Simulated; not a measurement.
# Simulated STM of Cr2N(OH)2 MXene, 2 layers, AB, part 2 of 4

Wanted: filled- and empty-state images of Cr2N(OH)2 MXene, 2 layers, AB.

Plane-wave DFT, LDA, built-in PAW (the session's first sound run).

So far. Step 2 (Relaxing the slab): The lattice constant a goes from 2.764 to 2.948 Å.

In doubt: warnings of the run leave room for a lower electronic state, so energies may not be the lowest and differences between runs may mislead.

## 3. Images and spectra

This step: plane-wave DFT, LDA, built-in PAW; Tersoff-Hamann images.

In the Tersoff-Hamann model the current follows the density of the states between the Fermi level and the bias, at the tip's place. That density is a faint tail, so the mesh is dense, empty bands are added and converged tightly, and narrow windows give the spectrum.

The cell differs from the one that the last finished run ended in (c 60.587 → 31.817 Å).

Input file input.yaml:

```yaml
crystal:
  lattice:
    - [2.9484866074, 0.0, 0.0]
    - [-1.4742433037, 2.5534643047, 0.0]
    - [0.0, 0.0, 31.817489875]
  atoms:
    - { symbol: H, position: [0.3333333333, 0.6666666667, 0.2671486668] }
    - { symbol: O, position: [0.3333333333, 0.6666666667, 0.2978930442], spin: 0.01 }
    - { symbol: Cr, position: [0.6666666667, 0.3333333333, 0.3344964083], spin: 1.52 }
    - { symbol: "N", position: [0.0, 0.0, 0.3646761711], spin: -0.06 }
    - { symbol: Cr, position: [0.3333333333, 0.6666666667, 0.3956404926], spin: 1.52 }
    - { symbol: O, position: [0.6666666667, 0.3333333333, 0.4313857141], spin: 0.01 }
    - { symbol: H, position: [0.6666666667, 0.3333333333, 0.4624626399] }
    - { symbol: H, position: [0.6666666667, 0.3333333333, 0.5375373277] }
    - { symbol: O, position: [0.6666666667, 0.3333333333, 0.5686142505], spin: -0.01 }
    - { symbol: Cr, position: [0.0, 0.0, 0.6043594556], spin: -1.52 }
    - { symbol: "N", position: [0.3333333333, 0.6666666667, 0.6353238477], spin: 0.06 }
    - { symbol: Cr, position: [0.6666666667, 0.3333333333, 0.6655035699], spin: -1.52 }
    - { symbol: O, position: [0.0, 0.0, 0.7021069492], spin: -0.01 }
    - { symbol: H, position: [0.0, 0.0, 0.7328513332] }
magnetization:
  spin_polarized: true
kpoints:
  mp_grid: { grid: [24, 24, 1] }
hamiltonian:
  xc: lda
scf:
  occupations: { method: fermi_dirac, width: 0.05 }
  convergence: { dr2_threshold: 1.0e-09 }
  n_extra_bands: 22
efield:
  axis: 3
  dipole_correction: true
  ramp_position: 0.97
  ramp_width: 0.06
output:
  band_densities:
    - { e_range: [-0.8, 0] }
    - { e_range: [-2.0, 0] }
    - { e_range: [-3.0, 0] }
    - { e_range: [0, 0.8] }
    - { e_range: [0, 2.0] }
    - { e_range: [0, 3.0] }
    - { e_range: [-3.0, -2.8] }
    - { e_range: [-2.8, -2.6] }
    - { e_range: [-2.6, -2.4] }
    - { e_range: [-2.4, -2.2] }
    - { e_range: [-2.2, -2.0] }
    - { e_range: [-2.0, -1.8] }
    - { e_range: [-1.8, -1.6] }
    - { e_range: [-1.6, -1.4] }
    - { e_range: [-1.4, -1.2] }
    - { e_range: [-1.2, -1.0] }
    - { e_range: [-1.0, -0.8] }
    - { e_range: [-0.8, -0.6] }
    - { e_range: [-0.6, -0.4] }
    - { e_range: [-0.4, -0.2] }
    - { e_range: [-0.2, 0.0] }
    - { e_range: [0.0, 0.2] }
    - { e_range: [0.2, 0.4] }
    - { e_range: [0.4, 0.6] }
    - { e_range: [0.6, 0.8] }
    - { e_range: [0.8, 1.0] }
    - { e_range: [1.0, 1.2] }
    - { e_range: [1.2, 1.4] }
    - { e_range: [1.4, 1.6] }
    - { e_range: [1.6, 1.8] }
    - { e_range: [1.8, 2.0] }
    - { e_range: [2.0, 2.2] }
    - { e_range: [2.2, 2.4] }
    - { e_range: [2.4, 2.6] }
    - { e_range: [2.6, 2.8] }
    - { e_range: [2.8, 3.0] }
  band_residual_tolerance: 0.0001
  dos: { projected: true, e_range: [-5, 4] }
  write_potential: true
  write_density: true
  volumetric_format: npy
basis:
  ecutwfc: "600 eV"
```

Started as:

```bash
> dft run input.yaml --threads 4 --pin off --max-ram 6144MiB --backend cpu --events-out ev --progress --plain --runs-dir out
```

Numbers of over 12 decimals in the logs are rounded to 6 here.

Log:

```text
[...]
Crystal: 14 atoms, lattice volume = 239.549 Å³
Basis set: ecut = 600 eV, 7909 PW (Γ)
Bands: 69, of which v1, the nominal top of the filled ones, is band 47 counted from 1 (46 counted from 0)
Symmetry: 6 space group operations
k-points: 61 of 576 (time reversal used)
[...]
Starting moments: Σ|m| = 6.24 μB on 10 of 14 sites
[...]
SCF iter   1: F=—  HF=-16309.305800 eV  |F-HF|=—  |Δ(HF+E_count)|=         —  Δρ=7.06e-2 (↑7.06e-2 ↓7.06e-2)  dr2=3.04e1  dr2_m=4.58e0  M=0.002 μB ∫|m|=1.904 μB  β_m=0.30  ethr=3.10e-3  p=-0.000 e·Å  D=-7.08e-13 V/Å  ΔV_dip=0.00 eV  dr2_dipole=3.18e-6  V_vac-E_F(+/−)=4.12/4.12 eV  ⟨swp⟩=8.1  Hψ=37548  notcnv=0  defer=506
[...]
efield: sawtooth ramp at fractional position 0.9700 (set: `efield.ramp_position`, or a place that a band, a saddle search or an elastic batch's reference lends), width 0.0600; the density the first Hamiltonian is built on has a dipole p = -0.000 e·Å; the dipole correction subtracts the counter field D = -7.08e-13 V/Å, which shifts the + side's vacuum level by +0.00 eV against the − side's; the planar-averaged density in the ramp window peaks in size at 9.5e-7 e/Å³
[...]
SCF iter   2: F=—  HF=-16314.974998 eV  |F-HF|=—  |Δ(HF+E_count)|=    5.67e0  Δρ=3.01e-2 (↑3.01e-2 ↓3.01e-2)  dr2=9.43e0  dr2_m=8.58e-2  M=-0.000 μB ∫|m|=4.283 μB  β_m=0.38  ethr=3.10e-3  p=-0.000 e·Å  D=-3.07e-6 V/Å  ΔV_dip=0.00 eV  dr2_dipole=4.24e-7  V_vac-E_F(+/−)=3.93/3.93 eV  ⟨swp⟩=3.0  Hψ=18217  notcnv=0  defer=770
density mixer auto → msr1: a metal under ldos (density of states about μ 2.36 of a free-electron gas's, 22 screened modes)
SCF iter   3: F=—  HF=-16323.109336 eV  |F-HF|=—  |Δ(HF+E_count)|=    8.13e0  Δρ=2.30e-2 (↑2.30e-2 ↓2.29e-2)  dr2=1.43e0  dr2_m=8.77e-1  M=0.000 μB ∫|m|=6.105 μB  β_m=0.68  ethr=3.10e-3  p=-0.000 e·Å  D=-1.52e-6 V/Å  ΔV_dip=0.00 eV  dr2_dipole=1.14e-4  V_vac-E_F(+/−)=3.36/3.36 eV  ⟨swp⟩=3.5  Hψ=18652  notcnv=0  defer=758
[...]
SCF iter  26: F=-16325.597857 eV  HF=-16325.597857 eV  |F-HF|=1.47e-10  |Δ(HF+E_count)|=  8.55e-11  Δρ=7.55e-9 (↑6.58e-9 ↓7.55e-9)  dr2=4.74e-13  dr2_m=9.92e-15  M=-0.000 μB ∫|m|=7.534 μB  ethr=1.00e-12  p=0.000 e·Å  D=5.76e-8 V/Å  ΔV_dip=-0.00 eV  dr2_dipole=4.95e-14  V_vac-E_F(+/−)=2.41/2.41 eV  ⟨swp⟩=1.0  Hψ=17362  notcnv=0
SCF 1 converged in 26 iterations: F = -16325.597857 eV  dr2 = 4.74e-13
[...]
SCF iter   1: F=—  HF=-16325.597857 eV  |F-HF|=—  |Δ(HF+E_count)|=         —  Δρ=7.50e-9 (↑6.51e-9 ↓7.50e-9)  dr2=4.78e-13  dr2_m=8.67e-15  M=-0.000 μB ∫|m|=7.534 μB  ethr=1.00e-12  p=0.000 e·Å  D=5.76e-8 V/Å  ΔV_dip=-0.00 eV  dr2_dipole=4.96e-14  V_vac-E_F(+/−)=2.41/2.41 eV  ⟨swp⟩=1.0  Hψ=31959  notcnv=0
efield: sawtooth ramp at fractional position 0.9700 (kept from the solve that this one continues, or follows in the run), width 0.0600; the density the first Hamiltonian is built on has a dipole p = 0.000 e·Å; the dipole correction subtracts the counter field D = 5.76e-8 V/Å, which shifts the + side's vacuum level by -0.00 eV against the − side's; the planar-averaged density in the ramp window peaks in size at 2.4e-6 e/Å³
[...]
SCF iter   2: F=—  HF=-16325.597857 eV  |F-HF|=—  |Δ(HF+E_count)|=  1.82e-12  Δρ=3.32e-7 (↑3.23e-7 ↓3.32e-7)  dr2=1.50e-8  dr2_m=5.32e-11  M=0.000 μB ∫|m|=7.534 μB  β_m=0.30  ethr=1.00e-12  p=-0.000 e·Å  D=-2.16e-7 V/Å  ΔV_dip=0.00 eV  dr2_dipole=7.77e-9  V_vac-E_F(+/−)=2.41/2.41 eV  ⟨swp⟩=3.0  Hψ=13260  notcnv=0
[...]
SCF iter   4: F=-16325.597857 eV  HF=-16325.597857 eV  |F-HF|=1.46e-11  |Δ(HF+E_count)|=  6.00e-11  Δρ=6.02e-8 (↑6.02e-8 ↓5.88e-8)  dr2=2.08e-12  dr2_m=7.72e-12  M=0.000 μB ∫|m|=7.534 μB  ethr=1.00e-12  p=0.000 e·Å  D=5.36e-8 V/Å  ΔV_dip=-0.00 eV  dr2_dipole=6.22e-13  V_vac-E_F(+/−)=2.41/2.41 eV  ⟨swp⟩=1.0  Hψ=16223  notcnv=0
SCF 2 converged in 4 iterations: F = -16325.597857 eV  dr2 = 2.08e-12
WARN: the run takes no state from an SCF towards the filling of the open d shells in which the orbitals that avoid the neighbouring atoms hold both spins ahead of the others, with the run's symmetry operations kept: the memory left no room for the minimisation of its SCF, so that no field was tried
WARN: an SCF from ferrimagnetic starting moments (0.00, 0.01, -1.77, -0.06, 1.75, 0.01, 0.00, 0.00, -0.01, 1.75, 0.06, -1.77, -0.01, 0.00 Bohr magnetons, atom by atom) was not made, by what the run has read of turns of its moments that order reads lower: the deck asks for what bars it, or types moments that do (magnetization.spin_polarized, in the input reference, names some of the keys), or the run goes by scf.lower_state_search: light, the default, which as a rule tries one only behind a close that has lost an order of both signs, or on which an open d or half-filled 4f shell of a PAW file has lost a moment that was set nearer to Hund's than to what is left; [rest of the remark cut]
[...]
SCF converged after 26 iterations
Magnetization: -0.0000 μB (47.0000 up, 47.0000 down)
Absolute magnetization: 7.5347 μB (∫|ρ↑−ρ↓|, with the PAW one-centre terms)
[...]
Per-site moments (μB) at R_I (Å): [(0.00326192, 0.403511), (0.010474, 0.403511), (1.493999, 0.806216), (-0.063852, 0.806216), (1.490557, 0.811325), (0.00536724, 0.407876), (0.00302575, 0.407876), (-0.00302576, 0.407876), (-0.00536718, 0.407876), (-1.490560, 0.811325), (0.063852, 0.806216), (-1.494000, 0.806216), (-0.010474, 0.403511), (-0.00326191, 0.403511)]
Free energy (F): -16325.597857 eV
[...]
Internal energy: -16325.527255 eV  (E = F + TS)
E sigma→0 (E₀):  -16325.562556 eV
Entropy (-TS):   -0.070603 eV (-5.043 meV/atom)
Fermi energy:    4.421497 eV
Dipole field:    D = -0.000000 V/Å  (p = -0.000000 e·Å, saw-weighted, corrected)
Work function:   Φ+ = 2.4088 eV   Φ− = 2.4087 eV
Levels:          The Fermi level and band energies are counted from a zero that moves with the ramp; work functions are not
[...]
--- Band table (eV; the first three rows and the last of 122) ---
  k-point 0 ↑: bands = [... 43 lower, 3.3638, 3.3638, 3.9664, 4.0393, 4.0393, 4.2114, 4.4632, 4.5153, ... 18 higher]
  k-point 1 ↑: bands = [... 43 lower, 3.3614, 3.4090, 3.9795, 4.0392, 4.0541, 4.2291, 4.4304, 4.4792, ... 18 higher]
  k-point 2 ↑: bands = [... 43 lower, 3.3340, 3.5335, 3.9754, 4.0439, 4.0997, 4.2731, 4.4575, 4.4941, ... 18 higher]
  k-point 60 ↓: bands = [... 43 lower, 4.1413, 4.1822, 4.2065, 4.2268, 4.4333, 5.0214, 5.8284, 5.8608, ... 18 higher]
--- Band densities, each state counted as filled ---
  window                                       electrons  max residual (eV)  cut levels
  e_range: [-0.8, 0]                 3.463542 + 3.463542             2.7e-6           0
  e_range: [-2, 0]                   5.817708 + 5.817708             3.4e-6           0
  e_range: [-3, 0]                   6.805556 + 6.805556             3.4e-6           0
  e_range: [0, 0.8]                  2.979167 + 2.979167             1.6e-5           0
  e_range: [0, 2]                    8.932292 + 8.932292             4.3e-5           0
  e_range: [0, 3]                  12.041667 + 12.041667             4.8e-5           0
  e_range: [-3, -2.8]                0.093750 + 0.093750             1.3e-7           0
  e_range: [-2.8, -2.6]              0.166667 + 0.166667             1.7e-7           0
  e_range: [-2.6, -2.4]              0.222222 + 0.222222             1.8e-7           0
  e_range: [-2.4, -2.2]              0.234375 + 0.234375             3.1e-7           0
  e_range: [-2.2, -2]                0.270833 + 0.270833             9.1e-7           0
  e_range: [-2, -1.8]                0.322917 + 0.322917             8.3e-7           0
  e_range: [-1.8, -1.6]              0.267361 + 0.267361             8.7e-7           0
  e_range: [-1.6, -1.4]              0.366319 + 0.366319             9.5e-7           0
  e_range: [-1.4, -1.2]              0.420139 + 0.420139             2.9e-6           0
  e_range: [-1.2, -1]                0.503472 + 0.503472             2.5e-6           0
  e_range: [-1, -0.8]                0.473958 + 0.473958             3.4e-6           0
  e_range: [-0.8, -0.6]              0.526042 + 0.526042             2.7e-6           0
  e_range: [-0.6, -0.4]              0.345486 + 0.345486             1.2e-6           0
  e_range: [-0.4, -0.2]              1.218750 + 1.218750             2.5e-6           0
  e_range: [-0.2, 0]                 1.373264 + 1.373264             2.1e-6           0
  e_range: [0, 0.2]                  0.668403 + 0.668403             5.1e-6           0
  e_range: [0.2, 0.4]                0.713542 + 0.713542             8.2e-6           0
  e_range: [0.4, 0.6]                0.888889 + 0.888889             1.6e-5           0
  e_range: [0.6, 0.8]                0.708333 + 0.708333             1.3e-5           0
  e_range: [0.8, 1]                  0.723958 + 0.723958             2.2e-5           0
  e_range: [1, 1.2]                  0.534722 + 0.534722             1.1e-5           0
  e_range: [1.2, 1.4]                1.333333 + 1.333333             1.0e-5           0
  e_range: [1.4, 1.6]                1.663194 + 1.663194             2.4e-5           0
  e_range: [1.6, 1.8]                0.817708 + 0.817708             1.3e-5           0
  e_range: [1.8, 2]                  0.880208 + 0.880208             4.3e-5           0
  e_range: [2, 2.2]                  0.791667 + 0.791667             4.8e-5           0
  e_range: [2.2, 2.4]                0.526042 + 0.526042             3.3e-5           0
  e_range: [2.4, 2.6]                0.578125 + 0.578125             2.8e-5           0
  e_range: [2.6, 2.8]                0.659722 + 0.659722             3.4e-5           0
  e_range: [2.8, 3]                  0.553819 + 0.553819             3.3e-5           0
```

Run time: 5 min. Hardware: 4 threads of Arm Neoverse V2, shared host; peak memory 3.5 GiB; 20 min of CPU time.

In the SCF lines HF is the Harris–Foulkes energy and dr2 the Hartree energy of the density residual, in eV; the loop may stop once dr2 is under the threshold and the program's other checks hold. Hψ counts applications of the Hamiltonian.

Numbers from this step:

* energy at zero smearing: -16325.5626 eV
* work function, upper face: 2.409 eV
* dipole along the normal: -2.86e-7 e·Å
* decay constant at -0.8 V: 0.7286 Å⁻¹
* decay constant at -2 V: 0.7349 Å⁻¹
* decay constant at -3 V: 0.7358 Å⁻¹
* decay constant at +0.8 V: 0.6565 Å⁻¹

Tip height over the top atom over a1 and a2. Constant current at the density 9.962e-04 e/Å^3, sample bias -0.8 V.

Ten even steps from '_' (2.485 Å) to '@' (2.526 Å):
```
@@@@@@%%##**++==--::........::--==++**##%%@@@@@@
@@@@%%##**++==--::..........::--==++**##%%@@@@@@
%%%%##**++==--::............::--==++**##%%%%@@@@
####**++==--::::....__....::::--==++**####%%%%%%
****++==--::::....____....::::--==++****########
++++==--::::....______....::::--==++++**********
====--::::....________....::::--====++++++++++++
----::......__________......::----==============
::::......____________......::::----------------
........______________........::::::::::::::::::
................................................
................................................
........::::::::............________________....
..::::::::::::::::::......__________________....
::----------------::::....________________....::
--==============----::....______________....::--
==++++++++++++====--::....____________....::--==
++**********++++==--::....__________....::--==++
**########****++==--::....________....::--==++**
##%%%%%%####**++==--::....______....::--==++**##
%%@@@@%%%%##**++==--::....____....::--==++**##%%
@@@@@@@@%%##**++==--::..........::--==++**##%%@@
@@@@@@@@%%##**++==--::........::--==++**##%%@@@@
@@@@@@%%##**++==--::..........::--==++**##%%@@@@
```
Columns: a1 from 0 to 0.958; rows upwards: a2 from 0 to 0.958.

Tip height over the top atom over a1 and a2. Constant current at the density 1.051e-03 e/Å^3, sample bias -2 V.

Values in Å, 12 rows by 16 columns, each cell a mean:
```
2.526 2.524 2.518 2.512 2.504 2.498 2.492 2.490 2.491 2.494 2.500 2.506 2.514 2.520 2.525 2.527
2.520 2.517 2.510 2.504 2.497 2.493 2.489 2.489 2.491 2.495 2.502 2.508 2.515 2.519 2.522 2.522
2.511 2.507 2.501 2.497 2.492 2.489 2.488 2.488 2.492 2.496 2.502 2.507 2.512 2.515 2.515 2.515
2.502 2.498 2.494 2.491 2.487 2.486 2.486 2.488 2.492 2.495 2.499 2.503 2.505 2.506 2.506 2.505
2.493 2.491 2.489 2.488 2.487 2.486 2.488 2.489 2.490 2.492 2.495 2.496 2.497 2.498 2.497 2.495
2.490 2.490 2.490 2.490 2.490 2.490 2.489 2.489 2.490 2.490 2.490 2.490 2.490 2.490 2.490 2.490
2.491 2.493 2.495 2.495 2.495 2.494 2.492 2.491 2.489 2.487 2.486 2.485 2.486 2.486 2.488 2.490
2.499 2.501 2.503 2.503 2.502 2.499 2.495 2.492 2.488 2.485 2.484 2.484 2.485 2.487 2.491 2.494
2.508 2.510 2.511 2.511 2.508 2.504 2.497 2.493 2.488 2.485 2.484 2.485 2.488 2.492 2.498 2.503
2.518 2.520 2.519 2.517 2.511 2.505 2.498 2.493 2.488 2.486 2.486 2.489 2.495 2.501 2.508 2.513
2.525 2.525 2.523 2.519 2.512 2.505 2.497 2.492 2.489 2.488 2.491 2.495 2.503 2.509 2.517 2.522
2.528 2.527 2.522 2.517 2.509 2.503 2.495 2.491 2.489 2.491 2.496 2.502 2.510 2.517 2.523 2.527
```
Columns: a1 from 0 to 0.958; rows upwards: a2 from 0 to 0.958.

Tip height over the top atom over a1 and a2. Constant current at the density 6.636e-04 e/Å^3, sample bias -2 V, tip polarisation 0.4 along the up spin.

Ten even steps from '_' (2.481 Å) to '@' (2.531 Å):
```
@@@@%%%%##**++==--::::....::::--==++**##%%%%@@@@
@@%%%%##**++==--::::......::::--==++**##%%%%@@@@
%%%%##**++==----::........::----==++**##%%%%%%%%
####**++==----::..........::----==++**####%%%%%%
****++==----::............::----==++****########
++++==----::..............::----==++++**********
====----::................::----====++++++++++++
----::::........__........::::----==============
::::::....................::::::----------------
::::......................::::::::::::::::::::::
..................................::::::::......
................................................
..::::::::::::::::::::........____________......
::::::----------::::::......______________......
::----------------::::....________________....::
--==============----::....______________....::--
==++++++++++++====--::::..____________..::::--==
++**********++++==--::::..__________..::::--==++
**########****++==--::::..________..::::--==++**
##%%%%%%####**++==--::::..______..::::--==++**##
%%%%%%%%%%##**++==--::............::--==++**##%%
@@@@@@%%%%##**++==--::..........::--==++**##%%%%
@@@@@@%%%%##**++==--::........::--==++**##%%%%@@
@@@@@@%%##**++==--::::......::::--==++**##%%@@@@
```
Columns: a1 from 0 to 0.958; rows upwards: a2 from 0 to 0.958.

Tip height over the top atom over a1 and a2. Constant current at the density 6.687e-04 e/Å^3, sample bias -3 V, tip polarisation 0.4 along the up spin.

Values in Å, 12 rows by 16 columns, each cell a mean:
```
2.529 2.527 2.520 2.513 2.504 2.498 2.491 2.489 2.490 2.493 2.500 2.507 2.516 2.522 2.528 2.530
2.523 2.519 2.512 2.505 2.498 2.492 2.488 2.488 2.491 2.495 2.503 2.509 2.517 2.522 2.525 2.525
2.513 2.508 2.502 2.496 2.491 2.488 2.486 2.487 2.491 2.496 2.502 2.508 2.513 2.516 2.517 2.516
2.502 2.498 2.493 2.490 2.486 2.485 2.485 2.487 2.491 2.494 2.499 2.503 2.505 2.507 2.507 2.505
2.492 2.490 2.489 2.487 2.486 2.485 2.487 2.488 2.490 2.492 2.494 2.496 2.497 2.497 2.496 2.495
2.489 2.489 2.489 2.489 2.489 2.489 2.489 2.489 2.489 2.488 2.489 2.489 2.489 2.489 2.489 2.489
2.490 2.492 2.494 2.495 2.495 2.494 2.491 2.489 2.487 2.485 2.484 2.483 2.483 2.484 2.486 2.488
2.498 2.501 2.504 2.504 2.502 2.499 2.495 2.491 2.486 2.483 2.481 2.481 2.482 2.485 2.490 2.494
2.509 2.512 2.513 2.512 2.508 2.504 2.497 2.491 2.486 2.483 2.481 2.482 2.487 2.491 2.498 2.503
2.520 2.522 2.521 2.518 2.512 2.506 2.498 2.491 2.486 2.484 2.485 2.488 2.494 2.500 2.508 2.514
2.528 2.528 2.525 2.521 2.513 2.506 2.497 2.491 2.487 2.486 2.490 2.495 2.503 2.510 2.519 2.524
2.531 2.530 2.525 2.519 2.510 2.503 2.494 2.490 2.488 2.490 2.495 2.502 2.511 2.518 2.526 2.530
```
Columns: a1 from 0 to 0.958; rows upwards: a2 from 0 to 0.958.

[end of part 2 of 4]

[Logs are printed without paths, hosts, clocks, repeated set-up lines and the standing remarks that a program may print on its own settings, such as how far it seeks lower states.]

[Hosts, paths, dates, database ids (printed as entryN), source tags and the programs' standing remarks are cut or masked in the printed files.]
